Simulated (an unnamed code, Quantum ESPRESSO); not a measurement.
# ordered AlNi: electron–phonon coupling with Quantum ESPRESSO, part 2 of 6

Each step names its level of theory.

So far. Step 2 (Relaxing tightly for phonons): The largest force is now zero by symmetry and the largest stress component 0.0082 GPa. Step 3 (Second program, ground state): With these potentials, mesh and smearing the cell is at 0.27 GPa. The relaxed cell has a = 2.862 Å (conventional setting).

The structure was built from a prototype and need not be the compound's stable phase.

### 4. Second program, linear response: Methfessel–Paxton smearing of 0.2 eV

Level of this step: DFT PBEsol, scalar-relativistic, plane waves, GBRV ultrasoft pseudopotentials (Quantum ESPRESSO).

ph.x gives each mode's frequency and linewidth; λ of a mode follows from Gaussian double-delta sums over the k mesh, here at four widths.

Contents of ph.in:

```
phonons and couplings
&INPUTPH
  prefix          = 'x'
  outdir          = './tmp'
  tr2_ph          = 1.0d-15
  fildyn          = 'x.dyn'
  fildvscf        = 'dvscf'
  ldisp           = .true.
  nq1             = 2
  nq2             = 2
  nq3             = 2
  electron_phonon = 'simple'
  el_ph_ngauss    = 0
  el_ph_sigma     = 0.00734986
  el_ph_nsigma    = 4
  alpha_mix(1)    = 0.5
  amass(1)        = 26.9815
  amass(2)        = 58.6934
/
```

The run is started by

```
$ OMP_NUM_THREADS=1 mpirun -n 4 ph.x -nk 4 -in ph.in > ph.x.log
```

Output:

```text
[banner, memory and clock lines left out]
Program PHONON v.7.5

     ./tmp/x.save/

     IMPORTANT: XC functional enforced from input :
     Exchange-correlation= PBESOL
                           (   1   4  10   8   0   0   0)
     Any further DFT definition will be discarded
     Please, verify this is what you really want

     G-vector sticks info

     Check: negative core charge=   -0.000005
     Reading collected, re-writing distributed wavefunctions in ./tmp/

     Dynamical matrices for ( 2, 2, 2)  uniform grid of q-points
     (   6 q-points):
       N         xq(1)         xq(2)         xq(3)
       1   0.000000000   0.000000000   0.000000000
       2   0.000000000   0.000000000  -0.500005490
       3   0.000000000  -0.500000000   0.000000000
       4   0.000000000  -0.500000000  -0.500005490
       5  -0.500000000  -0.500000000   0.000000000
       6  -0.500000000  -0.500000000  -0.500005490

     Number and degeneracy of irreps per q-point
       N         xq(1)         xq(2)         xq(3)   N irreps
       1   0.000000000   0.000000000   0.000000000       4
        1   1   2   2
       2   0.000000000   0.000000000  -0.500005490       4
        1   2   1   2
       3   0.000000000  -0.500000000   0.000000000       6
     No degeneracy
       4   0.000000000  -0.500000000  -0.500005490       6
     No degeneracy
       5  -0.500000000  -0.500000000   0.000000000       4
        1   1   2   2
       6  -0.500000000  -0.500000000  -0.500005490       4
        1   2   1   2

     Saving dvscf to file. Distribute only q points, not irreducible representations.

     Calculation of q =    0.0000000   0.0000000   0.0000000

     phonons and couplings

     bravais-lattice index     =            6
     lattice parameter (alat)  =       5.4075  a.u.
     unit-cell volume          =     158.1232 (a.u.)^3
     number of atoms/cell      =            2
     number of atomic types    =            2
     kinetic-energy cut-off    =      52.0000  Ry
     charge density cut-off    =     416.0000  Ry
     convergence threshold     =      1.0E-15
     beta                      =       0.5000
     number of iterations used =            4
     Exchange-correlation= PBESOL
                           (   1   4  10   8   0   0   0)

     celldm(1)=    5.40754  celldm(2)=    0.00000  celldm(3)=    0.99999
     celldm(4)=    0.00000  celldm(5)=    0.00000  celldm(6)=    0.00000

     crystal axes: (cart. coord. in units of alat)
               a(1) = (  1.0000  0.0000  0.0000 )
               a(2) = (  0.0000  1.0000  0.0000 )
               a(3) = (  0.0000  0.0000  1.0000 )

     reciprocal axes: (cart. coord. in units 2 pi/alat)
               b(1) = (  1.0000  0.0000  0.0000 )
               b(2) = (  0.0000  1.0000  0.0000 )
               b(3) = (  0.0000  0.0000  1.0000 )

     Atoms inside the unit cell:

     Cartesian axes

     site n.  atom      mass           positions (alat units)
        1  Al     26.9815   tau(    1) = (    0.00000    0.00000    0.00000  )
        2  Ni     58.6934   tau(    2) = (    0.50000    0.50000    0.49999  )

     Computing dynamical matrix for
                    q = (   0.0000000   0.0000000   0.0000000 )

     17 Sym.Ops. (with q -> -q+G )

     G cutoff =  308.1299  (  22743 G-vectors)     FFT grid: ( 36, 36, 36)
     G cutoff =  154.0649  (   8121 G-vectors)  smooth grid: ( 25, 25, 25)

     number of k points=    75  Methfessel-Paxton smearing, width (Ry)=  0.0147

     PseudoPot. # 1 for Al read from file:
     ./pseudo/Al.upf
     Pseudo is Ultrasoft + core correction, Zval =  3.0
     Using radial grid of  893 points,  3 beta functions with:
                l(1) =   0
                l(2) =   1
                l(3) =   2
     Q(r) pseudized with  8 coefficients,  rinner =    0.900   0.900   0.900
                                                       0.900   0.900

     PseudoPot. # 2 for Ni read from file:
     ./pseudo/Ni.upf
     Pseudo is Ultrasoft + core correction, Zval = 18.0
     Using radial grid of  865 points,  6 beta functions with:
                l(1) =   0
                l(2) =   0
                l(3) =   1
                l(4) =   1
                l(5) =   2
                l(6) =   2
     Q(r) pseudized with 10 coefficients,  rinner =    0.980   0.980   0.980
                                                       0.980   0.980

     Mode symmetry, D_4h(4/mmm) point group:

     Atomic displacements:
     There are    4 irreducible representations

     Representation     1      1 modes -  To be done

     Representation     2      1 modes -  To be done

     Representation     3      2 modes -  To be done

     Representation     4      2 modes -  To be done

     Alpha used in Ewald sum =   2.8000

     Representation #   1 mode #   1

     Self-consistent Calculation

     Pert. #  1: Fermi energy shift (Ry) =     0.0000E+00     0.0000E+00

      thresh= 1.000E-02 alpha_mix =  0.500 |ddv_scf|^2 =  2.694E-07

     Pert. #  1: Fermi energy shift (Ry) =     0.0000E+00     0.0000E+00

      thresh= 5.191E-05 alpha_mix =  0.500 |ddv_scf|^2 =  5.795E-08

     Pert. #  1: Fermi energy shift (Ry) =     0.0000E+00     0.0000E+00

      thresh= 2.407E-05 alpha_mix =  0.500 |ddv_scf|^2 =  1.377E-09

     Pert. #  1: Fermi energy shift (Ry) =     0.0000E+00     0.0000E+00

      thresh= 3.711E-06 alpha_mix =  0.500 |ddv_scf|^2 =  1.168E-11

     Pert. #  1: Fermi energy shift (Ry) =     0.0000E+00     0.0000E+00

      thresh= 3.417E-07 alpha_mix =  0.500 |ddv_scf|^2 =  1.245E-13

     Pert. #  1: Fermi energy shift (Ry) =     0.0000E+00     0.0000E+00

      thresh= 3.528E-08 alpha_mix =  0.500 |ddv_scf|^2 =  9.792E-15

     Pert. #  1: Fermi energy shift (Ry) =     0.0000E+00     0.0000E+00

      thresh= 9.895E-09 alpha_mix =  0.500 |ddv_scf|^2 =  6.225E-18

     End of self-consistent calculation

     Convergence has been achieved

     Representation #   2 mode #   2

     Self-consistent Calculation

     Pert. #  1: Fermi energy shift (Ry) =     0.0000E+00     0.0000E+00

      thresh= 1.000E-02 alpha_mix =  0.500 |ddv_scf|^2 =  1.696E-04

     Pert. #  1: Fermi energy shift (Ry) =     0.0000E+00     0.0000E+00

      thresh= 1.302E-03 alpha_mix =  0.500 |ddv_scf|^2 =  7.448E-06

     Pert. #  1: Fermi energy shift (Ry) =     0.0000E+00     0.0000E+00

      thresh= 2.729E-04 alpha_mix =  0.500 |ddv_scf|^2 =  2.398E-07

     Pert. #  1: Fermi energy shift (Ry) =     0.0000E+00     0.0000E+00

      thresh= 4.897E-05 alpha_mix =  0.500 |ddv_scf|^2 =  7.639E-10

     Pert. #  1: Fermi energy shift (Ry) =     0.0000E+00     0.0000E+00

      thresh= 2.764E-06 alpha_mix =  0.500 |ddv_scf|^2 =  2.669E-11

[...]
PseudoPot. # 2 for Ni read from file:
     ./pseudo/Ni.upf
     Pseudo is Ultrasoft + core correction, Zval = 18.0
     Using radial grid of  865 points,  6 beta functions with:
[...]
Q(r) pseudized with 10 coefficients,  rinner =    0.980   0.980   0.980
                                                       0.980   0.980

     atomic species   valence    mass     pseudopotential
     Al                3.00    26.98150     Al( 1.00)
     Ni               18.00    58.69340     Ni( 1.00)

     16 Sym. Ops., with inversion, found

   Cartesian axes

     site n.     atom                  positions (alat units)
         1        Al     tau(   1) = (   0.0000000   0.0000000   0.0000000  )
         2        Ni     tau(   2) = (   0.5000000   0.5000000   0.4999945  )

     number of k points=   150  Methfessel-Paxton smearing, width (Ry)=  0.0147

     Number of k-points >= 100: set verbosity='high' to print them.

     Dense  grid:    22743 G-vectors     FFT dimensions: (  36,  36,  36)

     Smooth grid:     8121 G-vectors     FFT dimensions: (  25,  25,  25)

     Check: negative core charge=   -0.000005

     The potential is recalculated from file :
     ./tmp/_ph0/x.q_6/x.save/charge-density

     Starting wfcs are   17 atomic +    3 random wfcs

     Band Structure Calculation
     Davidson diagonalization with overlap

     ethr =  4.76E-11,  avg # of iterations = 13.9

     End of band structure calculation

     Number of k-points >= 100: set verbosity='high' to print the bands.

     the Fermi energy is    13.9525 ev

     Writing config to output data dir ./tmp/_ph0/x.q_6/x.save/ :
     XML data file

     phonons and couplings

     bravais-lattice index     =            6
     lattice parameter (alat)  =       5.4075  a.u.
     unit-cell volume          =     158.1232 (a.u.)^3
     number of atoms/cell      =            2
     number of atomic types    =            2
     kinetic-energy cut-off    =      52.0000  Ry
     charge density cut-off    =     416.0000  Ry
     convergence threshold     =      1.0E-15
     beta                      =       0.5000
     number of iterations used =            4
     Exchange-correlation= PBESOL
                           (   1   4  10   8   0   0   0)

     celldm(1)=    5.40754  celldm(2)=    0.00000  celldm(3)=    0.99999
     celldm(4)=    0.00000  celldm(5)=    0.00000  celldm(6)=    0.00000

     crystal axes: (cart. coord. in units of alat)
               a(1) = (  1.0000  0.0000  0.0000 )
               a(2) = (  0.0000  1.0000  0.0000 )
               a(3) = (  0.0000  0.0000  1.0000 )

     reciprocal axes: (cart. coord. in units 2 pi/alat)
               b(1) = (  1.0000  0.0000  0.0000 )
               b(2) = (  0.0000  1.0000  0.0000 )
               b(3) = (  0.0000  0.0000  1.0000 )

     Atoms inside the unit cell:

     Cartesian axes

     site n.  atom      mass           positions (alat units)
        1  Al     26.9815   tau(    1) = (    0.00000    0.00000    0.00000  )
        2  Ni     58.6934   tau(    2) = (    0.50000    0.50000    0.49999  )

     Computing dynamical matrix for
                    q = (  -0.5000000  -0.5000000  -0.5000055 )

     17 Sym.Ops. (with q -> -q+G )

     G cutoff =  308.1299  (  22743 G-vectors)     FFT grid: ( 36, 36, 36)
     G cutoff =  154.0649  (   8121 G-vectors)  smooth grid: ( 25, 25, 25)

     number of k points=   150  Methfessel-Paxton smearing, width (Ry)=  0.0147

     PseudoPot. # 1 for Al read from file:
     ./pseudo/Al.upf
     Pseudo is Ultrasoft + core correction, Zval =  3.0
     Using radial grid of  893 points,  3 beta functions with:
[...]
l(2) =   1
                l(3) =   2
     Q(r) pseudized with  8 coefficients,  rinner =    0.900   0.900   0.900
                                                       0.900   0.900

     PseudoPot. # 2 for Ni read from file:
     ./pseudo/Ni.upf
     Pseudo is Ultrasoft + core correction, Zval = 18.0
     Using radial grid of  865 points,  6 beta functions with:
                l(1) =   0
                l(2) =   0
                l(3) =   1
                l(4) =   1
                l(5) =   2
                l(6) =   2
     Q(r) pseudized with 10 coefficients,  rinner =    0.980   0.980   0.980
                                                       0.980   0.980

     Mode symmetry, D_4h(4/mmm) point group:

     Atomic displacements:
     There are    4 irreducible representations

     Representation     1      1 modes -  To be done

     Representation     2      2 modes -  To be done

     Representation     3      1 modes -  To be done

     Representation     4      2 modes -  To be done

     Alpha used in Ewald sum =   2.8000

     Representation #   1 mode #   1

     Self-consistent Calculation

[...]
End of self-consistent calculation

     Convergence has been achieved

     Representation #   2 modes #   2   3

     Self-consistent Calculation

[...]
End of self-consistent calculation

     Convergence has been achieved

     Representation #   3 mode #   4

     Self-consistent Calculation

[...]
thresh= 4.154E-08 alpha_mix =  0.500 |ddv_scf|^2 =  1.124E-15

      thresh= 3.353E-09 alpha_mix =  0.500 |ddv_scf|^2 =  1.976E-18

     End of self-consistent calculation

     Convergence has been achieved

     Representation #   4 modes #   5   6

     Self-consistent Calculation

      thresh= 1.000E-02 alpha_mix =  0.500 |ddv_scf|^2 =  1.188E-07

      thresh= 3.447E-05 alpha_mix =  0.500 |ddv_scf|^2 =  1.455E-08

      thresh= 1.206E-05 alpha_mix =  0.500 |ddv_scf|^2 =  2.158E-09

      thresh= 4.645E-06 alpha_mix =  0.500 |ddv_scf|^2 =  1.708E-12

      thresh= 1.307E-07 alpha_mix =  0.500 |ddv_scf|^2 =  4.619E-14

      thresh= 2.149E-08 alpha_mix =  0.500 |ddv_scf|^2 =  2.709E-16

     End of self-consistent calculation

     Convergence has been achieved

     Number of q in the star =    1
     List of q in the star:
          1  -0.500000000  -0.500000000  -0.500005490

     Diagonalizing the dynamical matrix

     q = (   -0.500000000  -0.500000000  -0.500005490 )

 **************************************************************************
     freq (    1) =       4.894678 [THz] =     163.268895 [cm-1]
     freq (    2) =       4.894678 [THz] =     163.268895 [cm-1]
     freq (    3) =       4.894936 [THz] =     163.277501 [cm-1]
     freq (    4) =      10.235543 [THz] =     341.420970 [cm-1]
     freq (    5) =      10.235543 [THz] =     341.420970 [cm-1]
     freq (    6) =      10.235839 [THz] =     341.430821 [cm-1]
 **************************************************************************

     Mode symmetry, D_4h(4/mmm) point group:

     freq (   1-   1) =        163.3  [cm-1]   --> B_2g X_3  M_3
     freq (   2-   3) =        163.3  [cm-1]   --> E_g  X_5  M_5
     freq (   4-   4) =        341.4  [cm-1]   --> A_2u X_4' M_4'
     freq (   5-   6) =        341.4  [cm-1]   --> E_u  X_5' M_5'

     Gaussian Broadening:   0.007 Ry, ngauss=   0
     DOS =  8.074570 states/spin/Ry/Unit Cell at Ef= 13.963534 eV
     double delta at Ef =728.846844
[...]
Gaussian Broadening:   0.015 Ry, ngauss=   0
     DOS =  7.645184 states/spin/Ry/Unit Cell at Ef= 13.973366 eV
     double delta at Ef =345.238392
[...]
Gaussian Broadening:   0.022 Ry, ngauss=   0
     DOS =  6.616729 states/spin/Ry/Unit Cell at Ef= 14.002277 eV
     double delta at Ef =183.697187
[...]
lambda(    5)=  0.0354   gamma=   23.45 GHz
     lambda(    6)=  0.0354   gamma=   23.45 GHz

     Gaussian Broadening:   0.029 Ry, ngauss=   0
     DOS =  6.099536 states/spin/Ry/Unit Cell at Ef= 14.035738 eV
     double delta at Ef =113.046866
     lambda(    1)=  0.1720   gamma=   24.00 GHz
     lambda(    2)=  0.1720   gamma=   24.00 GHz
     lambda(    3)=  0.1720   gamma=   24.00 GHz
     lambda(    4)=  0.0229   gamma=   13.95 GHz
     lambda(    5)=  0.0229   gamma=   13.95 GHz
     lambda(    6)=  0.0229   gamma=   13.95 GHz
```

Hardware: 4 MPI ranks of Arm Neoverse V2, shared host.

Numbers from this step:

```
highest frequency, solved or plainly interpolated : 367.7 cm⁻¹
omega log against width                           : 25.65, 25.73, 25.72, 25.89 meV, at widths 0.1 to 0.4 eV
```

As ph.x prints them, no sum rule imposed; at the zone centre the sum is no linewidth. Double-delta sums:

```
 q1   q2   q3  star  mode  omega (meV)  lambda_q, sigma 0.1 eV  lambda_q, sigma 0.2 eV  lambda_q, sigma 0.3 eV  lambda_q, sigma 0.4 eV  half width at sigma 0.2 (meV)
  0    0    0     1     1      -0.6346                       0                       0                       0                       0                        4.14e-5
  0    0    0     1     2      -0.6346                       0                       0                       0                       0                        4.14e-5
  0    0    0     1     3      -0.3187                       0                       0                       0                       0                        4.14e-5
  0    0    0     1     4         37.8                       0                 4.00e-4                  0.0023                   0.003                       0.001075
  0    0    0     1     5         37.8                       0                 4.00e-4                  0.0023                   0.003                       0.001075
  0    0    0     1     6         37.8                       0                 4.00e-4                  0.0023                   0.003                       0.001075
  0    0  0.5     1     1        21.71                  0.0013                  0.0074                  0.0105                  0.0122                       0.006121
  0    0  0.5     1     2        21.71                  0.0013                  0.0074                  0.0105                  0.0122                       0.006121
  0    0  0.5     1     3        25.49                  0.0114                  0.0079                  0.0064                  0.0055                       0.009098
  0    0  0.5     1     4        33.68                 1.00e-4                 5.00e-4                 6.00e-4                  0.0011                        9.51e-4
  0    0  0.5     1     5        33.68                 1.00e-4                 5.00e-4                 6.00e-4                  0.0011                        9.51e-4
  0    0  0.5     1     6        45.59                  0.3395                  0.1867                  0.1246                  0.0952                          0.685
  0  0.5    0     2     1        21.71                  0.0013                  0.0074                  0.0105                  0.0122                       0.006121
  0  0.5    0     2     2        21.71                  0.0013                  0.0074                  0.0105                  0.0122                       0.006121
  0  0.5    0     2     3        25.49                  0.0114                  0.0079                  0.0064                  0.0055                       0.009098
  0  0.5    0     2     4        33.68                 1.00e-4                 5.00e-4                 6.00e-4                  0.0011                        9.51e-4
  0  0.5    0     2     5        33.68                 1.00e-4                 5.00e-4                 6.00e-4                  0.0011                        9.51e-4
  0  0.5    0     2     6        45.59                  0.3393                  0.1867                  0.1246                  0.0952                          0.685
  0  0.5  0.5     2     1        15.91                  0.0729                  0.0461                  0.0371                  0.0313                        0.02064
  0  0.5  0.5     2     2        15.91                  0.0728                  0.0461                  0.0371                  0.0313                         0.0206
  0  0.5  0.5     2     3        24.63                       0                 8.00e-4                  0.0015                  0.0021                        8.27e-4
  0  0.5  0.5     2     4        32.82                       0                 1.00e-4                 7.00e-4                  0.0014                        1.24e-4
  0  0.5  0.5     2     5        44.79                  0.0206                  0.0119                  0.0108                  0.0102                        0.04206
  0  0.5  0.5     2     6        44.79                  0.0206                  0.0119                  0.0108                  0.0102                        0.04202
0.5  0.5    0     1     1        15.92                  0.0729                  0.0461                  0.0371                  0.0313                         0.0206
0.5  0.5    0     1     2        15.92                  0.0729                  0.0461                  0.0371                  0.0313                         0.0206
0.5  0.5    0     1     3        24.63                       0                 8.00e-4                  0.0015                  0.0021                        8.27e-4
0.5  0.5    0     1     4        32.82                       0                 1.00e-4                 7.00e-4                  0.0014                        1.24e-4
0.5  0.5    0     1     5        44.79                  0.0207                  0.0119                  0.0108                  0.0102                        0.04206
0.5  0.5    0     1     6        44.79                  0.0207                  0.0119                  0.0108                  0.0102                        0.04206
0.5  0.5  0.5     1     1        20.24                   0.879                  0.4268                  0.2598                   0.172                         0.3088
0.5  0.5  0.5     1     2        20.24                   0.879                  0.4268                  0.2598                   0.172                         0.3088
0.5  0.5  0.5     1     3        20.24                   0.879                  0.4268                  0.2598                   0.172                         0.3087
0.5  0.5  0.5     1     4        42.33                  0.1202                  0.0585                  0.0354                  0.0229                         0.1852
0.5  0.5  0.5     1     5        42.33                  0.1202                  0.0585                  0.0354                  0.0229                         0.1852
0.5  0.5  0.5     1     6        42.33                  0.1202                  0.0586                  0.0354                  0.0229                         0.1852
```

Mean over the q mesh without its centre; few wavevectors enter, so none of the widths can be taken as converged. Coupling constant λ, lambda against Gaussian width:

```
Gaussian width (eV)  coupling constant λ, lambda
              0.100                        0.660
              0.200                        0.348
              0.300                        0.234
              0.400                        0.175
```

λ runs from 0.660 at 0.1 eV to 0.175 at 0.4 eV.

[end of part 2 of 6]

[Logs are printed without paths, hosts, clocks, repeated set-up lines and the standing remarks that a program may print on its own settings, such as how far it seeks lower states.]

[Hosts, paths, dates, database ids (printed as entryN), source tags and the programs' standing remarks are cut or masked in the printed files.]
